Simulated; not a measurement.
# 1T-IrSe2 monolayer in a perpendicular field

Wanted: the out-of-plane response of the 1T-IrSe2 monolayer. A positive field points along +c.

Main program and level: unnamed code; plane-wave DFT, PBE-D3(BJ), built-in PAW (set soft_1); PAW set soft_1.

## Step 1: The starting structure

The cell holds 3 atoms: 2 Se and 1 Ir. Its edges and angles: a = 3.560 Å, b = 3.560 Å, c = 36.607 Å, α = 90.0°, β = 90.0°, γ = 120.0°. Vacuum lies along c.

Coordinates:

```cif
data_structure
_symmetry_space_group_name_H-M 'P 1'
_symmetry_Int_Tables_number 1
_cell_length_a 3.5602
_cell_length_b 3.5602
_cell_length_c 36.6072
_cell_angle_alpha 90.000
_cell_angle_beta 90.000
_cell_angle_gamma 120.000
_cell_volume 401.83
loop_
_atom_site_label
_atom_site_type_symbol
_atom_site_fract_x
_atom_site_fract_y
_atom_site_fract_z
_atom_site_occupancy
Se1 Se 0.66667 0.33333 0.46166 1
Ir2 Ir 0.00000 0.00000 0.50000 1
Se3 Se 0.33333 0.66667 0.53834 1
```

## Step 2: Relaxing the slab

The starting cell is a guess, so the in-plane lattice and the atoms are relaxed first, with the slab cut off from its images along the normal.

File input.yaml:

```yaml
crystal:
  lattice:
    - [3.560207, 0.0, 0.0]
    - [-1.7801035, 3.0832297047, 0.0]
    - [0.0, 0.0, 36.6072024301]
  atoms:
    - { symbol: Se, position: [0.6666666667, 0.3333333333, 0.4616577853] }
    - { symbol: Ir, position: [0.0, 0.0, 0.5], spin: 1.0 }
    - { symbol: Se, position: [0.3333333333, 0.6666666667, 0.5383422147] }
  periodic: [true, true, false]
magnetization:
  spin_polarized: true
kpoints:
  mp_grid: { grid: [12, 12, 1] }
hamiltonian:
  xc: pbe
  dispersion: d3bj
  pseudopotentials: { kind: paw, paw: { folder: soft_1 } }
scf:
  occupations: { method: fermi_dirac, width: 0.05 }
  convergence: { dr2_threshold: 1.0e-09 }
relax:
  f_tol: 0.004
  max_steps: 90
  cell: {}
output:
  write_potential: true
  write_density: true
  volumetric_format: npy
```

On the command line:

```console
> dft run input.yaml --threads 2 --pin off --max-ram 3072MiB --backend cpu --events-out ev --progress --plain --runs-dir out
```

Numbers of over 12 decimals in the logs are rounded to 6 here.

What it wrote:

```text
Warning: relax.cell: scf.convergence.dr2_threshold = 1e-9 eV is looser than the 1.82899579361e-10 eV advised for a relaxation that steers and ends on the stress (1e-10 eV for each atom of the cell: 3, times the square of relax.cell.stress_2d_tol = 0.05 N/m over 12.8 Å (the atoms' height at the walk's start and 5 Å past either face), 3.904e-2 GPa, over a crystal's default 0.05). What an SCF threshold leaves in a stress goes as its square root, and in the free energy as the threshold itself, and one threshold admits the most on a small cell: [figures from the program's tests cut] Set scf.convergence.dr2_threshold to 1.82899579361e-10 eV or tighter. [rest of the remark cut]
Engine: dft, aarch64-unknown-linux-gnu
Pseudopotentials: kind: paw
Pseudopotential: Se, paw, valence charge 16, recommended cutoff 420 eV (normal), soft_1/Se.paw
Pseudopotential: Ir, paw, valence charge 17, recommended cutoff 420 eV (normal), soft_1/Ir.paw
Functional definition: PBE
  parameter kappa = 0.804
  parameter beta = 0.066725
  exchange = pbe_x(kappa = kappa, mu = beta*pi^2/3)
  correlation = pbe_c(beta = beta)
Crystal: 3 atoms, lattice volume = 401.835 Å³
Basis set: ecut = 420 eV, 7737 PW (Γ), exchange–correlation on 48×48×500 points (8 copies of the dense FFT grid, shifted against one another)
Bands: 30, of which v1, the nominal top of the filled ones, is band 25 counted from 1 (24 counted from 0)
Symmetry: 12 space group operations
Space group: P-3m1 (ITA 164), of the structure as read, at distance tolerance 7.4e-5 Å
Magnetic group: BNS 164.85 (UNI 1315), of the structure as read, at distance tolerance 7.4e-5 Å
k-points: 19 of 144
Non-local potential: Se, projectors of the file, l = 0: 2, l = 1: 2, l = 2: 3, l = 3: 1
Non-local potential: Ir, projectors of the file, l = 0: 3, l = 1: 2, l = 2: 2, l = 3: 1
PAW form: soft (Blöchl's): semilocal exchange-correlation on the pseudo side does not see the compensation charge
PAW one-centre angular grid: Se, 590 points (default); XC on 64 Gauss nodes
PAW one-centre angular grid: Ir, 590 points (default); XC on 64 Gauss nodes
Initial density: superposition of atomic densities (neutral atoms: chi_scale 0, normalization atom)
Starting moments: Σ|m| = 1 μB on 1 of 3 sites
Initial wavefunctions: pseudopotential atomic-orbital guess
Functional: x = pbe(κ = 0.804, μ = 0.219515), c = pbe(β = 0.066725)
iter 1 solved again at ethr=1.10e-3 eV; its pass at ethr=3.10e-3 eV (dr2=5.38e-1 eV) is discarded
SCF iter   1: F=—  HF=-22875.936930 eV  |F-HF|=—  |Δ(HF+E_count)|=         —  Δρ=9.91e-3 (↑9.91e-3 ↓7.07e-3)  dr2=5.47e-1  dr2_m=3.11e-2  M=0.976 μB ∫|m|=0.982 μB  β_m=0.30  ethr=1.10e-3  ⟨swp⟩=2.0  Hψ=9852  notcnv=0
Mixer restart at iter 1: flushing history
preconditioner: auto → LDOS  [metal: Δε(μ)=0.013 eV  Ē_g=9.486 eV  σ=0.050 eV  W_gap=0.06  n_scr=22 (ndim 8)  ℏωp=8.5 eV  f_vac=0.815  D(μ)=2.69/eV (n_scr^D=12)]
spin=Collinear: LDOS preconditioning applied to the charge; magnetization (m = ρ↑ − ρ↓) channel mixes plain (no charge-response kernel on spin).
SCF iter   2: F=—  HF=-22876.109855 eV  |F-HF|=—  |Δ(HF+E_count)|=   1.73e-1  Δρ=7.12e-3 (↑7.12e-3 ↓4.97e-3)  dr2=2.17e-1  dr2_m=2.15e-2  M=0.964 μB ∫|m|=0.972 μB  β_m=0.57  ethr=1.10e-3  ⟨swp⟩=3.7  Hψ=1994  notcnv=0  defer=6
SCF iter   3: F=—  HF=-22876.372911 eV  |F-HF|=—  |Δ(HF+E_count)|=         —  Δρ=3.49e-3 (↑3.32e-3 ↓3.49e-3)  dr2=9.77e-3  dr2_m=4.00e-2  M=0.627 μB ∫|m|=0.639 μB  β_m=0.57  ethr=4.43e-4  ⟨swp⟩=5.1  Hψ=2478  notcnv=0  defer=22
SCF iter   4: F=—  HF=-22876.381744 eV  |F-HF|=—  |Δ(HF+E_count)|=   8.83e-3  Δρ=1.97e-3 (↑1.97e-3 ↓1.65e-3)  dr2=1.63e-3  dr2_m=1.18e-2  M=0.554 μB ∫|m|=0.565 μB  β_m=0.79  ethr=1.99e-5  ⟨swp⟩=3.5  Hψ=2740  notcnv=0  defer=38
SCF iter   5: F=—  HF=-22876.382792 eV  |F-HF|=—  |Δ(HF+E_count)|=   1.05e-3  Δρ=9.20e-4 (↑6.14e-4 ↓9.20e-4)  dr2=1.99e-3  dr2_m=1.93e-3  M=0.401 μB ∫|m|=0.409 μB  β_m=0.73  ethr=3.33e-6  ⟨swp⟩=3.5  Hψ=2738  notcnv=0  defer=38
SCF iter   6: F=—  HF=-22876.382634 eV  |F-HF|=—  |Δ(HF+E_count)|=   1.58e-4  Δρ=4.87e-4 (↑4.02e-4 ↓4.87e-4)  dr2=4.64e-4  dr2_m=6.83e-4  M=0.335 μB ∫|m|=0.342 μB  β_m=0.87  ethr=3.33e-6  ⟨swp⟩=3.1  Hψ=2395  notcnv=0  defer=38
SCF iter   7: F=—  HF=-22876.382923 eV  |F-HF|=—  |Δ(HF+E_count)|=   2.88e-4  Δρ=2.02e-4 (↑1.74e-4 ↓2.02e-4)  dr2=1.38e-4  dr2_m=1.11e-4  M=0.201 μB ∫|m|=0.205 μB  β_m=0.87  ethr=9.46e-7  ⟨swp⟩=3.4  Hψ=2675  notcnv=0  defer=38
SCF iter   8: F=—  HF=-22876.383046 eV  |F-HF|=—  |Δ(HF+E_count)|=   1.24e-4  Δρ=1.49e-4 (↑7.99e-5 ↓1.49e-4)  dr2=2.14e-4  dr2_m=2.82e-5  M=0.075 μB ∫|m|=0.077 μB  β_m=0.85  ethr=2.81e-7  ⟨swp⟩=3.3  Hψ=2611  notcnv=0  defer=38
SCF iter   9: F=—  HF=-22876.383116 eV  |F-HF|=—  |Δ(HF+E_count)|=   6.96e-5  Δρ=5.53e-5 (↑3.32e-5 ↓5.53e-5)  dr2=2.51e-5  dr2_m=5.42e-6  M=-0.004 μB ∫|m|=0.004 μB  β_m=0.93  ethr=2.81e-7  ⟨swp⟩=3.0  Hψ=2565  notcnv=0  defer=38
SCF iter  10: F=—  HF=-22876.383121 eV  |F-HF|=—  |Δ(HF+E_count)|=   5.41e-6  Δρ=1.46e-5 (↑1.12e-5 ↓1.46e-5)  dr2=1.07e-6  dr2_m=5.29e-7  M=-0.014 μB ∫|m|=0.014 μB  β_m=0.90  ethr=5.12e-8  ⟨swp⟩=3.8  Hψ=2528  notcnv=0  defer=38
SCF iter  11: F=—  HF=-22876.383123 eV  |F-HF|=—  |Δ(HF+E_count)|=   2.05e-6  Δρ=6.39e-6 (↑4.69e-6 ↓6.39e-6)  dr2=8.01e-8  dr2_m=1.02e-7  M=-0.007 μB ∫|m|=0.007 μB  β_m=0.82  ethr=2.18e-9  ⟨swp⟩=3.5  Hψ=2636  notcnv=0  defer=38
SCF iter  12: F=—  HF=-22876.383124 eV  |F-HF|=—  |Δ(HF+E_count)|=   1.13e-7  Δρ=1.75e-6 (↑1.68e-6 ↓1.75e-6)  dr2=6.23e-9  dr2_m=9.94e-9  M=-0.002 μB ∫|m|=0.002 μB  β_m=0.82  ethr=1.63e-10  ⟨swp⟩=3.9  Hψ=2815  notcnv=0  defer=38
SCF iter  13: F=—  HF=-22876.383124 eV  |F-HF|=—  |Δ(HF+E_count)|=   5.68e-8  Δρ=3.37e-7 (↑3.37e-7 ↓2.70e-7)  dr2=4.63e-10  dr2_m=2.68e-10  M=-0.000 μB ∫|m|=0.000 μB  β_m=0.91  ethr=1.27e-11  ⟨swp⟩=4.1  Hψ=2961  notcnv=0  defer=38
SCF iter  14: F=-22876.383124 eV  HF=-22876.383124 eV  |F-HF|=6.77e-10  |Δ(HF+E_count)|=   8.62e-9  Δρ=4.37e-8 (↑4.31e-8 ↓4.37e-8)  dr2=1.49e-11  dr2_m=2.94e-12  M=0.000 μB ∫|m|=0.000 μB  ethr=1.00e-12  ⟨swp⟩=8.6  Hψ=9122  notcnv=0
WARN: the starting moments were not kept: the SCF closed with an absolute magnetisation of 8.4e-5 μB, where they sum to 1 μB in size (1 site). That is at most 0.1 of that sum. Measured as dr2_m measures the in/out step, that magnetisation stands 8.1e-10 eV from none, at or under the dr2_threshold of 1.0e-9 eV: it is no larger than a step whose dr2_m would equal this threshold. The system may hold no moment; this SCF  [...]
SCF 1 converged in 14 iterations: F = -22876.383124 eV  dr2 = 1.49e-11
[...]
Basis set: ecut = 420 eV, 8283 PW (Γ), exchange–correlation on 50×50×500 points (8 copies of the dense FFT grid, shifted against one another)
Initial wavefunctions: pseudopotential atomic-orbital guess (no wavefunctions were taken with the density)
iter 1 solved again at ethr=5.68e-7 eV; its pass at ethr=3.10e-3 eV (dr2=2.78e-4 eV) is discarded
SCF iter   1: F=—  HF=-22876.405659 eV  |F-HF|=—  |Δ(HF+E_count)|=         —  Δρ=2.10e-4 (↑2.10e-4 ↓2.10e-4)  dr2=2.70e-5  dr2_m=3.91e-13  M=0.000 μB ∫|m|=0.000 μB  β_m=0.65  ethr=5.68e-7  ⟨swp⟩=6.2  Hψ=11665  notcnv=0
preconditioner: auto → LDOS  [metal: Δε(μ)=0.014 eV  Ē_g=9.090 eV  σ=0.050 eV  W_gap=0.07  n_scr=18 (ndim 8)  ℏωp=8.2 eV  f_vac=0.825  D(μ)=5.28/eV (n_scr^D=16)]
spin=Collinear: LDOS preconditioning applied to the charge; magnetization (m = ρ↑ − ρ↓) channel mixes plain (no charge-response kernel on spin).
SCF iter   2: F=—  HF=-22876.424511 eV  |F-HF|=—  |Δ(HF+E_count)|=   1.89e-2  Δρ=7.38e-5 (↑7.38e-5 ↓7.38e-5)  dr2=4.13e-6  dr2_m=3.58e-13  M=0.000 μB ∫|m|=0.000 μB  β_m=0.56  ethr=5.51e-8  ⟨swp⟩=4.1  Hψ=2564  notcnv=0
SCF iter   3: F=—  HF=-22876.428671 eV  |F-HF|=—  |Δ(HF+E_count)|=   4.16e-3  Δρ=2.00e-5 (↑2.00e-5 ↓2.00e-5)  dr2=9.07e-7  dr2_m=2.50e-13  M=0.000 μB ∫|m|=0.000 μB  β_m=0.78  ethr=8.43e-9  ⟨swp⟩=3.6  Hψ=2220  notcnv=0
SCF iter   4: F=—  HF=-22876.429256 eV  |F-HF|=—  |Δ(HF+E_count)|=   5.85e-4  Δρ=3.61e-6 (↑3.61e-6 ↓3.61e-6)  dr2=8.98e-8  dr2_m=1.35e-13  M=0.000 μB ∫|m|=0.000 μB  β_m=0.75  ethr=1.85e-9  ⟨swp⟩=3.3  Hψ=2111  notcnv=0  defer=4
SCF iter   5: F=—  HF=-22876.429256 eV  |F-HF|=—  |Δ(HF+E_count)|=   4.44e-8  Δρ=8.13e-7 (↑8.11e-7 ↓8.13e-7)  dr2=3.69e-8  dr2_m=8.63e-14  M=0.000 μB ∫|m|=0.000 μB  β_m=0.84  ethr=1.83e-10  ⟨swp⟩=4.3  Hψ=2606  notcnv=0  defer=12
SCF iter   6: F=—  HF=-22876.429258 eV  |F-HF|=—  |Δ(HF+E_count)|=   2.29e-6  Δρ=3.19e-7 (↑3.18e-7 ↓3.19e-7)  dr2=6.57e-9  dr2_m=4.53e-14  M=0.000 μB ∫|m|=0.000 μB  β_m=0.92  ethr=7.54e-11  ⟨swp⟩=2.4  Hψ=1617  notcnv=0  defer=16
iter 7 met the thresholds in force, and the SCF goes on: an eigenvalue changes by 3.20 meV, over its tolerance of 0.06 meV (output.eigenvalues, Limitations)
SCF iter   7: F=-22876.429259 eV  HF=-22876.429259 eV  |F-HF|=1.64e-9  |Δ(HF+E_count)|=   3.76e-7  Δρ=9.64e-8 (↑9.60e-8 ↓9.64e-8)  dr2=5.38e-10  dr2_m=1.44e-14  M=0.000 μB ∫|m|=0.000 μB  β_m=0.90  ethr=2.04e-12  ⟨swp⟩=18.5  Hψ=9813  notcnv=0
iter 8 met the thresholds in force, and the SCF goes on: an eigenvalue changes by 3.09 meV, over its tolerance of 0.05 meV (output.eigenvalues, Limitations)
SCF iter   8: F=-22876.429259 eV  HF=-22876.429259 eV  |F-HF|=1.64e-9  |Δ(HF+E_count)|=  4.80e-10  Δρ=3.33e-8 (↑3.32e-8 ↓3.33e-8)  dr2=4.93e-11  dr2_m=6.17e-15  M=0.000 μB ∫|m|=0.000 μB  β_m=1.00  ethr=1.10e-12  ⟨swp⟩=8.1  Hψ=6596  notcnv=0
Mixer restart at iter 8: flushing history
SCF iter   9: F=-22876.429259 eV  HF=-22876.429259 eV  |F-HF|=1.13e-10  |Δ(HF+E_count)|=   1.57e-9  Δρ=2.78e-8 (↑2.78e-8 ↓2.72e-8)  dr2=6.46e-11  dr2_m=3.03e-15  M=0.000 μB ∫|m|=0.000 μB  ethr=1.00e-12  ⟨swp⟩=8.2  Hψ=6834  notcnv=0
the starting moments were not kept: the SCF closed with an absolute magnetisation of 6.6e-7 μB, where they sum to 1 μB in size (1 site). That is at most 0.1 of that sum. Measured as dr2_m measures the in/out step, that magnetisation stands 4.8e-14 eV from none, at or under the dr2_threshold of 1.0e-9 eV: it is no larger than a step whose dr2_m would equal this threshold.
SCF 6 converged in 9 iterations: F = -22876.429259 eV  dr2 = 6.46e-11
relax step   6: F+E_penalty+E_count = -22876.42925866 eV  Δ(F+E_penalty+E_count) = -8.152e-4 eV  max|allowed force component| = 4.470e-4 eV/Å  Δτ_max = 0.0000 Å  P = -0.005 N/m  Ω = 425.700 Å³  fix = [c, alpha, beta]  reactions: c -0.000 N/m  stress off target by 4.50e-3 N/m on what of the cell is left free  SCF on the basis re-selected at this cell (its energy is not comparable with the rows above)  (9 SCF iters)
basis re-selected at this cell: Δ(F+E_penalty+E_count) = -8.152e-4 eV, ΔP = -0.000 N/m vs the last step (what re-selecting the basis moved, of the pressure what is left beyond the Pulay correction that the steps carried, after the strain that the cell walked since its last selection, with what the two solves' SCF thresholds leave and, on support functions, any second-order correction that the steps lacked; it is no measure of the basis error at this ecutwfc). The dense FFT grid was sized anew with the basis: this SCF ran on 25×25×250 points, the steps before it on 24×24×250, so part of this shift can come from that change (see relax.cell in the input reference). [rest of the remark cut]
SCF converged after 9 iterations
an eigenvalue changed by more than its tolerance at an iteration that met the thresholds in force, so the SCF went on 2 times, its first undamped step at iteration 8: the last check found none over its tolerance
Magnetization: 0.0000 μB (24.5000 up, 24.5000 down)
Absolute magnetization: 0.0000 μB (∫|ρ↑−ρ↓|, with the PAW one-centre terms)
Spin contamination: 0.0000 ħ² per cell (⟨S²⟩ above its minimum at these occupations)
Per-site moments (μB) at R_I (Å): [(1.2464447037929333e-7, 1.029821), (2.242032616757715e-7, 1.029821), (1.2464447032380505e-7, 1.029821)]
Free energy (F): -22876.429259 eV
Harris-Foulkes:  -22876.429259 eV  (|F-HF|=1.13e-10)
Internal energy: -22876.388193 eV  (E = F + TS)
E sigma→0 (E₀):  -22876.408726 eV
Entropy (-TS):   -0.041065 eV (-13.688 meV/atom)
Fermi energy:    -5.302251 eV
--- Per-component energies (eV) ---
  E_band       = -1790.473799
  E_kinetic    = 761.723383
  E_local      = -152523.105147  (includes V_loc(G=0)·N_el)
  E_nonlocal   = -517.016314
  E_hartree    = 75791.566548
  E_xc         = -399.681308
  E_vxc        = -436.369044  (∫ρ·V_xc dr)
  E_paw        = -13526.466365  (= ΣΔE_a)
  E_vpaw       = -658.841269  (= ΣTr[D̂ρ^β])
  E_aug_tail   = -0.000364  (compensation charges beyond the density's cutoff)
  E_ewald      = 67537.463058
  E_disp       = -0.871684  (pairwise vdW)
  E_smearing   = -0.041065  (= −TS)
  E_closure    = 0.000000  (closes the sum)
  Σ components = -22876.429259   (vs F -22876.429259, Δ=0.00e0)
--- Forces (eV/Å), atoms counted from 1 ---
  atom   1  Se    -0.00000000     0.00000000    -0.00044699
  atom   2  Ir     0.00000000    -0.00000000     0.00000000
  atom   3  Se     0.00000000    -0.00000000     0.00044699
  max |Σ_I F_I| component: 2.31e-18 eV/Å
--- 2D stress c σ (N/m, compression-positive) ---
       -0.004503      -0.000000       0.000000
       -0.000000      -0.004503       0.000000
        0.000000       0.000000      -0.000000
  P = ½ c Tr σ = -0.0045 N/m
--- Band table (eV; the first three rows and the last of 38) ---
  k-point 0 ↑: bands = [... 21 lower, -6.3059, -6.0165, -5.4990, -5.4990, -1.8235, -1.8235, -0.9479, -0.4127, ... 1 higher]
  k-point 1 ↑: bands = [... 21 lower, -6.4319, -6.1516, -5.4060, -5.2614, -2.3765, -1.9562, -0.7228, -0.2958, ... 1 higher]
  k-point 2 ↑: bands = [... 21 lower, -6.8141, -5.8666, -5.2900, -5.1212, -3.1977, -2.1988, -0.2361, 0.0131, ... 1 higher]
  k-point 18 ↓: bands = [... 21 lower, -7.8993, -7.0073, -5.6087, -5.6087, -3.0143, -3.0143, 0.9501, 2.6892, ... 1 higher]
  the weakly bound empty levels are not read free of the cell's end (no_gap_told)
--- Relaxed structure (5 steps of the walk, 5 accepted, 1 SCFs on fresh bases) ---
  F+E_penalty+E_count = -22876.42925866 eV   max|allowed force component| = 4.470e-4 eV/Å   (the final SCF, on the basis selected at the relaxed cell)
  cell:  # Å, volume = 425.6995 Å³
    - [3.664401, 0.0, 0]
    - [-1.832200, 3.173464, 0]
    - [0, 0, 36.6072024301]
  atoms:
    - { symbol: Se, position: [0.666667, 0.333333, 0.463793] }
    - { symbol: Ir, position: [0, 0, 0.5] }
    - { symbol: Se, position: [0.333333, 0.666667, 0.536207] }
```

Elapsed: 2.1 min, on 2 threads of Arm Neoverse V1, shared host; peak memory 0.88 GiB.

The steps of the relaxation:

| step | energy less that of the first step (eV) | largest force component (eV/Å) | volume (Å³) |
| --- | --- | --- | --- |
| 1 | 0.0000 | 0.0946 | 401.83 |
| 2 | -0.0412 | 0.0155 | 418.20 |
| 3 | -0.0445 | 0.0858 | 426.67 |
| 4 | -0.0451 | 0.0408 | 426.19 |
| 5 | -0.0453 | 0.0009 | 425.70 |
| 6* | -0.0461 | 0.0004 | 425.70 |

Relaxation steps marked * repeat the geometry before them on a plane-wave basis chosen anew for their cell, so energy and pressure can jump there.

The run keeps the 12 symmetry operations that it works with, so distortions that break them were not tested.

| cell as run | before | after | change |
| --- | --- | --- | --- |
| a (Å) | 3.560 | 3.664 | +2.9 % |
| b (Å) | 3.560 | 3.664 | +2.9 % |

The atoms that moved most (Å, along periodic axes as changes of fractional coordinates times the final cell, across vacuum about the mean position):

```
atom     dx     dy      dz  length
 Se1  0.000  0.000   0.078   0.078
 Se3  0.000  0.000  -0.078   0.078
```

Final coordinates:

```xyz
3
Lattice="3.6644 0.0000 0.0000 -1.8322 3.1735 0.0000 0.0000 0.0000 36.6072" Properties=species:S:1:pos:R:3
Se    1.8322    1.0578   16.9782
Ir    0.0000    0.0000   18.3036
Se    0.0000    2.1156   19.6290
```

This step gave:

```yaml
energy_at_zero_smearing: -22876.4087 eV
```

The lattice constant a goes from 3.560 to 3.664 Å.

(Part 1 of 2 ends here.)

[Logs are printed without paths, hosts, clocks, repeated set-up lines and the standing remarks that a program may print on its own settings, such as how far it seeks lower states.]

[Hosts, paths, dates, database ids (printed as entryN), source tags and the programs' standing remarks are cut or masked in the printed files.]

[Maps of the electrostatic potential energy from the program leave out the sawtooth potential of an applied field or a dipole correction, so their vacuum need not be flat; planar profiles and work functions include it.]
